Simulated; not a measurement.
**Magnetic state of free-standing triangular Co monolayer, spacing 2.65 A from several starts**

Wanted: the moments of free-standing triangular Co monolayer, spacing 2.65 A and the energy of each order that was tried.

Method: PBE; plane-wave spin-polarised DFT, collinear, PAW, self-consistent single point; PAW set soft_1.

## Step 1: The structure

The cell holds 1 atom: 1 Co. Cell: a = 2.650 Å, b = 2.650 Å, c = 14.000 Å, α = 90.0°, β = 90.0°, γ = 120.0°. model lattice. Vacuum lies along c.

## Step 2: Order 1, typed as ferro +

The first start has every moment pointing the same way.

input.yaml

```yaml
crystal:
  lattice:
    - [2.65, 0.0, 0.0]
    - [-1.325, 2.294967, 0.0]
    - [0.0, 0.0, 14.0]
  atoms:
    - { symbol: Co, position: [0.0, 0.0, 0.5], spin: 2.0 }
magnetization:
  spin_polarized: true
kpoints:
  mp_grid: { grid: [20, 20, 1] }
hamiltonian:
  xc: pbe
  pseudopotentials: { kind: paw, paw: { folder: soft_1 } }
scf:
  occupations: { method: fermi_dirac, width: 0.05 }
  lower_state_search: "off"
checkpoint:
  write: ground.run
  compress: false
  write_wavefunctions: false
  write_every: 100000
```

The run is started by

```sh
$ dft run input.yaml --threads 4 --pin off --max-ram 8192MiB --backend cpu --events-out ev --progress --plain --runs-dir out
```

Numbers of over 12 decimals in the logs are rounded to 6 here.

What it wrote:

```text
Engine: dft, x86_64-unknown-linux-gnu
Pseudopotentials: kind: paw
Pseudopotential: Co, paw, valence charge 17, recommended cutoff 420 eV (normal), soft_1/Co.paw
Functional definition: PBE
  parameter kappa = 0.804
  parameter beta = 0.066725
  exchange = pbe_x(kappa = kappa, mu = beta*pi^2/3)
  correlation = pbe_c(beta = beta)
Crystal: 1 atoms, lattice volume = 85.143 Å³
Basis set: ecut = 420 eV, 1673 PW (Γ)
Bands: 14, of which v1, the nominal top of the filled ones, is band 9 counted from 1 (8 counted from 0)
Symmetry: 24 space group operations
Space group: P6/mmm (ITA 191), of the structure as read, at distance tolerance 4.4e-5 Å
Magnetic group: BNS 191.233 (UNI 1463), of the structure as read, at distance tolerance 4.4e-5 Å
k-points: 44 of 400
Non-local potential: Co, projectors of the file, l = 0: 3, l = 1: 2, l = 2: 3, l = 3: 1
PAW form: soft (Blöchl's): semilocal exchange-correlation on the pseudo side does not see the compensation charge
PAW one-centre angular grid: Co, 590 points (default); XC on 64 Gauss nodes
Initial density: superposition of atomic densities (neutral atoms: chi_scale 0, normalization atom)
Starting moments: Σ|m| = 2 μB on 1 of 1 site
Initial wavefunctions: pseudopotential atomic-orbital guess
Functional: x = pbe(κ = 0.804, μ = 0.219515), c = pbe(β = 0.066725)
SCF iter   1: F=—  HF=-5124.617890 eV  |F-HF|=—  |Δ(HF+E_count)|=         —  Δρ=3.40e-2 (↑3.40e-2 ↓3.02e-2)  dr2=2.70e0  dr2_m=6.50e-2  M=1.854 μB ∫|m|=1.878 μB  β_m=1.00  ethr=3.10e-3  ⟨swp⟩=5.8  Hψ=7015  notcnv=0
preconditioner: auto → LDOS  [metal: Δε(μ)=0.021 eV  Ē_g=8.756 eV  σ=0.050 eV  W_gap=0.10  n_scr=8 (ndim 8)  ℏωp=12.1 eV  f_vac=0.692  D(μ)=3.51/eV (n_scr^D=12)]
spin=Collinear: LDOS preconditioning applied to the charge; magnetization (m = ρ↑ − ρ↓) channel mixes plain (no charge-response kernel on spin).
SCF iter   2: F=—  HF=-5124.426342 eV  |F-HF|=—  |Δ(HF+E_count)|=   1.92e-1  Δρ=2.31e-2 (↑2.31e-2 ↓9.20e-3)  dr2=9.84e-1  dr2_m=4.82e-2  M=1.891 μB ∫|m|=1.993 μB  β_m=1.00  ethr=3.10e-3  ⟨swp⟩=2.9  Hψ=2736  notcnv=0  defer=35
SCF iter   3: F=—  HF=-5124.248998 eV  |F-HF|=—  |Δ(HF+E_count)|=   1.77e-1  Δρ=9.36e-3 (↑9.36e-3 ↓5.32e-3)  dr2=1.77e-1  dr2_m=1.87e-2  M=1.929 μB ∫|m|=2.060 μB  β_m=1.00  ethr=3.10e-3  ⟨swp⟩=2.4  Hψ=1729  notcnv=0  defer=35
SCF iter   4: F=—  HF=-5124.227572 eV  |F-HF|=—  |Δ(HF+E_count)|=   2.14e-2  Δρ=5.25e-3 (↑4.61e-3 ↓5.25e-3)  dr2=2.95e-2  dr2_m=8.38e-3  M=1.968 μB ∫|m|=2.114 μB  β_m=1.00  ethr=1.04e-3  ⟨swp⟩=2.2  Hψ=2030  notcnv=0  defer=35
SCF iter   5: F=—  HF=-5124.254394 eV  |F-HF|=—  |Δ(HF+E_count)|=   2.68e-2  Δρ=3.60e-3 (↑3.05e-3 ↓3.60e-3)  dr2=1.99e-3  dr2_m=7.05e-3  M=2.020 μB ∫|m|=2.169 μB  β_m=1.00  ethr=1.73e-4  ⟨swp⟩=2.9  Hψ=2257  notcnv=0  defer=35
SCF iter   6: F=—  HF=-5124.261084 eV  |F-HF|=—  |Δ(HF+E_count)|=   6.69e-3  Δρ=2.26e-3 (↑1.13e-3 ↓2.26e-3)  dr2=3.34e-3  dr2_m=8.44e-4  M=2.035 μB ∫|m|=2.191 μB  β_m=1.00  ethr=1.17e-5  ⟨swp⟩=2.3  Hψ=2105  notcnv=0  defer=35
SCF iter   7: F=—  HF=-5124.271059 eV  |F-HF|=—  |Δ(HF+E_count)|=   9.98e-3  Δρ=5.60e-4 (↑4.58e-4 ↓5.60e-4)  dr2=4.02e-4  dr2_m=9.44e-5  M=2.032 μB ∫|m|=2.188 μB  β_m=0.30  ethr=1.17e-5  ⟨swp⟩=2.1  Hψ=2224  notcnv=0  defer=35
Mixer restart at iter 7: flushing history
spin-set hold released at iteration 7 (site moments contracting): the magnetisation degrees of freedom join the quasi-Newton model from the next iteration; the mixer history was flushed
SCF iter   8: F=—  HF=-5124.277719 eV  |F-HF|=—  |Δ(HF+E_count)|=   6.66e-3  Δρ=6.08e-4 (↑4.79e-4 ↓6.08e-4)  dr2=1.27e-4  dr2_m=2.02e-4  M=2.037 μB ∫|m|=2.196 μB  β_m=0.65  ethr=2.37e-6  ⟨swp⟩=2.0  Hψ=2237  notcnv=0  defer=34
SCF iter   9: F=—  HF=-5124.285054 eV  |F-HF|=—  |Δ(HF+E_count)|=   7.34e-3  Δρ=8.11e-4 (↑8.11e-4 ↓4.13e-4)  dr2=4.15e-4  dr2_m=1.24e-4  M=2.043 μB ∫|m|=2.212 μB  β_m=0.66  ethr=7.46e-7  ⟨swp⟩=2.4  Hψ=2427  notcnv=0  defer=34
SCF iter  10: F=—  HF=-5124.285142 eV  |F-HF|=—  |Δ(HF+E_count)|=   8.77e-5  Δρ=7.59e-4 (↑3.87e-5 ↓7.59e-4)  dr2=3.12e-4  dr2_m=1.11e-4  M=2.045 μB ∫|m|=2.218 μB  β_m=0.77  ethr=7.46e-7  ⟨swp⟩=2.0  Hψ=2513  notcnv=0  defer=33
SCF iter  11: F=—  HF=-5124.285175 eV  |F-HF|=—  |Δ(HF+E_count)|=   3.34e-5  Δρ=2.53e-4 (↑4.53e-5 ↓2.53e-4)  dr2=2.12e-5  dr2_m=1.61e-5  M=2.044 μB ∫|m|=2.218 μB  β_m=0.88  ethr=7.46e-7  ⟨swp⟩=2.1  Hψ=1843  notcnv=0  defer=33
SCF iter  12: F=—  HF=-5124.285222 eV  |F-HF|=—  |Δ(HF+E_count)|=   4.71e-5  Δρ=1.69e-4 (↑3.89e-5 ↓1.69e-4)  dr2=8.26e-6  dr2_m=6.13e-6  M=2.043 μB ∫|m|=2.217 μB  β_m=0.90  ethr=1.25e-7  ⟨swp⟩=2.1  Hψ=2272  notcnv=0  defer=31
SCF iter  13: F=—  HF=-5124.285241 eV  |F-HF|=—  |Δ(HF+E_count)|=   1.80e-5  Δρ=1.29e-4 (↑8.49e-6 ↓1.29e-4)  dr2=9.63e-6  dr2_m=3.26e-6  M=2.043 μB ∫|m|=2.217 μB  β_m=0.95  ethr=4.86e-8  ⟨swp⟩=2.0  Hψ=2178  notcnv=0  defer=31
SCF iter  14: F=—  HF=-5124.285242 eV  |F-HF|=—  |Δ(HF+E_count)|=   1.52e-6  Δρ=2.13e-5 (↑2.04e-5 ↓2.13e-5)  dr2=1.01e-6  dr2_m=1.40e-8  M=2.043 μB ∫|m|=2.217 μB  β_m=0.92  ethr=4.86e-8  ⟨swp⟩=2.0  Hψ=1519  notcnv=0  defer=31
iter 15 met the thresholds in force, and the SCF goes on: an eigenvalue changes by 1.04 meV, over its tolerance of 0.50 meV (output.eigenvalues, Limitations)
SCF iter  15: F=-5124.285242 eV  HF=-5124.285242 eV  |F-HF|=8.74e-9  |Δ(HF+E_count)|=   3.33e-7  Δρ=4.43e-6 (↑8.46e-7 ↓4.43e-6)  dr2=1.56e-8  dr2_m=2.83e-9  M=2.043 μB ∫|m|=2.217 μB  β_m=0.90  ethr=5.88e-10  ⟨swp⟩=1.6  Hψ=3438  notcnv=0
SCF iter  16: F=-5124.285242 eV  HF=-5124.285242 eV  |F-HF|=3.73e-11  |Δ(HF+E_count)|=   3.61e-9  Δρ=2.41e-7 (↑8.86e-8 ↓2.41e-7)  dr2=1.93e-11  dr2_m=1.65e-11  M=2.043 μB ∫|m|=2.217 μB  ethr=9.19e-11  ⟨swp⟩=1.0  Hψ=3164  notcnv=0
SCF 1 converged in 16 iterations: F = -5124.285242 eV  dr2 = 1.93e-11
  greatest PAW one-centre occupation: 1.002 electrons in one spin orbital (limit 2), on the Co atom at site 0 (counted from 0), in its partial waves of l = 1
SCF converged after 16 iterations
an eigenvalue changed by more than its tolerance at an iteration that met the thresholds in force, so the SCF went on 1 time: the last check found none over its tolerance
Magnetization: 2.0433 μB (9.5217 up, 7.4783 down)
Absolute magnetization: 2.2172 μB (∫|ρ↑−ρ↓|, with the PAW one-centre terms)
Spin contamination: 0.0491 ħ² per cell (⟨S²⟩ above its minimum at these occupations)
Per-site moments (μB) at R_I (Å): [(2.106071, 1.093125)]
Free energy (F): -5124.285242 eV
Harris-Foulkes:  -5124.285242 eV  (|F-HF|=3.73e-11)
Internal energy: -5124.262928 eV  (E = F + TS)
E sigma→0 (E₀):  -5124.274085 eV
Entropy (-TS):   -0.022314 eV (-22.314 meV/atom)
Fermi energy:    -1.672176 eV
--- Per-component energies (eV) ---
  E_band       = -584.147194
  E_kinetic    = 285.862357
  E_local      = -11149.874772  (includes V_loc(G=0)·N_el)
  E_nonlocal   = 437.153754
  E_hartree    = 5256.613125
  E_xc         = -88.067898
  E_vxc        = -112.976390  (∫ρ·V_xc dr)
  E_paw        = -1573.578478  (= ΣΔE_a)
  E_vpaw       = -557.538011  (= ΣTr[D̂ρ^β])
  E_aug_tail   = -0.000025  (compensation charges beyond the density's cutoff)
  E_ewald      = 1707.629009
  E_smearing   = -0.022314  (= −TS)
  E_closure    = 0.000000  (closes the sum)
  Σ components = -5124.285242   (vs F -5124.285242, Δ=0.00e0)
```

The job ended after 0.74 s (4 threads of AMD EPYC 9B45 (Zen 5), shared host; peak memory 0.41 GiB; 2.5 s of CPU time).

Site moment by atom:

| atom | site moment (μB) |
| --- | --- |
| Co1 | 2.11 |

The run ends ferromagnetic, with moments up to 2.11 μB.

## Step 3: Start 2: antiferro q=(0,1/2,0) +−

Wavevectors q are in fractions of the reciprocal vectors of the first cell as typed.

Opposed moments come next; the k mesh has the same density, so that energies compare.

This order needs a doubled cell of 2 atoms.

input.yaml, the sections that differ from step 2:

```yaml
crystal:
  lattice:
    - [2.65, 0.0, 0.0]
    - [-2.65, 4.589934, 0.0]
    - [0.0, 0.0, 14.0]
  atoms:
    - { symbol: Co, position: [0.0, 0.0, 0.5], spin: 2.0 }
    - { symbol: Co, position: [0.0, 0.5, 0.5], spin: -2.0 }
kpoints:
  mp_grid: { grid: [20, 10, 1] }
# magnetization, hamiltonian, scf, checkpoint: as in step 2
```

What it wrote:

```text
[...]
Crystal: 2 atoms, lattice volume = 170.287 Å³
Basis set: ecut = 420 eV, 3329 PW (Γ)
Bands: 23, of which v1, the nominal top of the filled ones, is band 17 counted from 1 (16 counted from 0)
Symmetry: 8 space group operations
[...]
k-points: 61 of 200
[...]
Starting moments: Σ|m| = 4 μB on 2 of 2 sites
Starting magnetic order: antiferromagnet; a translation exchanges its spin sublattices: spin-degenerate at every k-point
[...]
SCF iter   1: F=—  HF=-10248.851143 eV  |F-HF|=—  |Δ(HF+E_count)|=         —  Δρ=3.49e-2 (↑3.49e-2 ↓3.49e-2)  dr2=6.19e0  dr2_m=1.64e-1  M=0.000 μB ∫|m|=3.698 μB  β_m=0.30  ethr=3.10e-3  ⟨swp⟩=7.1  Hψ=6999  notcnv=0  defer=2
[...]
SCF iter  17: F=-10248.281549 eV  HF=-10248.281549 eV  |F-HF|=9.73e-10  |Δ(HF+E_count)|=   5.34e-8  Δρ=3.25e-6 (↑3.25e-6 ↓3.25e-6)  dr2=1.67e-8  dr2_m=7.04e-9  M=0.000 μB ∫|m|=4.083 μB  ethr=2.94e-10  ⟨swp⟩=2.0  Hψ=3882  notcnv=0
SCF 1 converged in 17 iterations: F = -10248.281549 eV  dr2 = 1.67e-8
[...]
SCF converged after 17 iterations
Magnetization: 0.0000 μB (17.0000 up, 17.0000 down)
Absolute magnetization: 4.0828 μB (∫|ρ↑−ρ↓|)
[...]
Per-site moments (μB) at R_I (Å): [(1.935301, 1.093125), (-1.935301, 1.093125)]
Free energy (F): -10248.281549 eV
[...]
Internal energy: -10248.252524 eV  (E = F + TS)
E sigma→0 (E₀):  -10248.267037 eV
Entropy (-TS):   -0.029025 eV (-14.513 meV/atom)
Fermi energy:    -1.385031 eV
[...]
```

Wall time 1.6 s (4 threads); peak memory 0.66 GiB.

Site moment by atom:

| atom | site moment (μB) |
| --- | --- |
| Co1 | 1.94 |
| Co2 | -1.94 |

The run ends antiferromagnetic, with moments up to 1.94 μB, 144 meV an atom above the first run in free energy.

## Step 4: The states side by side

Lowest of the starts tried; no proof of the ground state. Ranking, by row:

| typed order | final state | order kept | energy over the lowest (meV an atom) | energy (meV a magnetic atom) | largest moment (μB) | net moment (μB a cell) | atoms |
| --- | --- | --- | --- | --- | --- | --- | --- |
| ferro + | ferromagnetic | yes | 0 | 0 | 2.106 | 2.043 | 1 |
| antiferro q=(0,1/2,0) +- | antiferromagnetic | yes | 144.5 | 144.5 | 1.935 | 0 | 2 |

## Step 5: What came out

```yaml
lowest_state_found: ferromagnetic (typed ferro +)
largest_site_moment_in_that_state: 2.11 μB
net_moment_a_cell_in_that_state: 2.04 μB
next_state: antiferromagnetic, 144 meV a magnetic atom higher
```

**Reading.** Of the runs that finished, the ferromagnetic state from the start «ferro +» lies lowest, with moments up to 2.11 μB, 144 meV a magnetic atom below the next, an antiferromagnetic state. The moment on Co1 and its copies runs from 1.94 to 2.11 μB over the orders, a modest change.

Caveats: Only free energies at a smearing of 0.05 eV are compared; with states at the Fermi level the differences shift at zero width. Only 2 distinct end states were reached, which is no proof of the ground state: further patterns and wavevectors are not in the ranking. The program's own search for lower states was off in the run that this rests on.

[Logs and program files are shortened in this print: banners, set-up blocks, solver, clock and traceback lines can be left out without a mark of their own.]

[Logs are printed without paths, hosts, clocks, repeated set-up lines and the standing remarks that a program may print on its own settings, such as how far it seeks lower states.]

[Hosts, paths, dates, database ids (printed as entryN), source tags and the programs' standing remarks are cut or masked in the printed files.]

[Where a cell is said to come from a database of computed structures, the database is the Materials Project.]
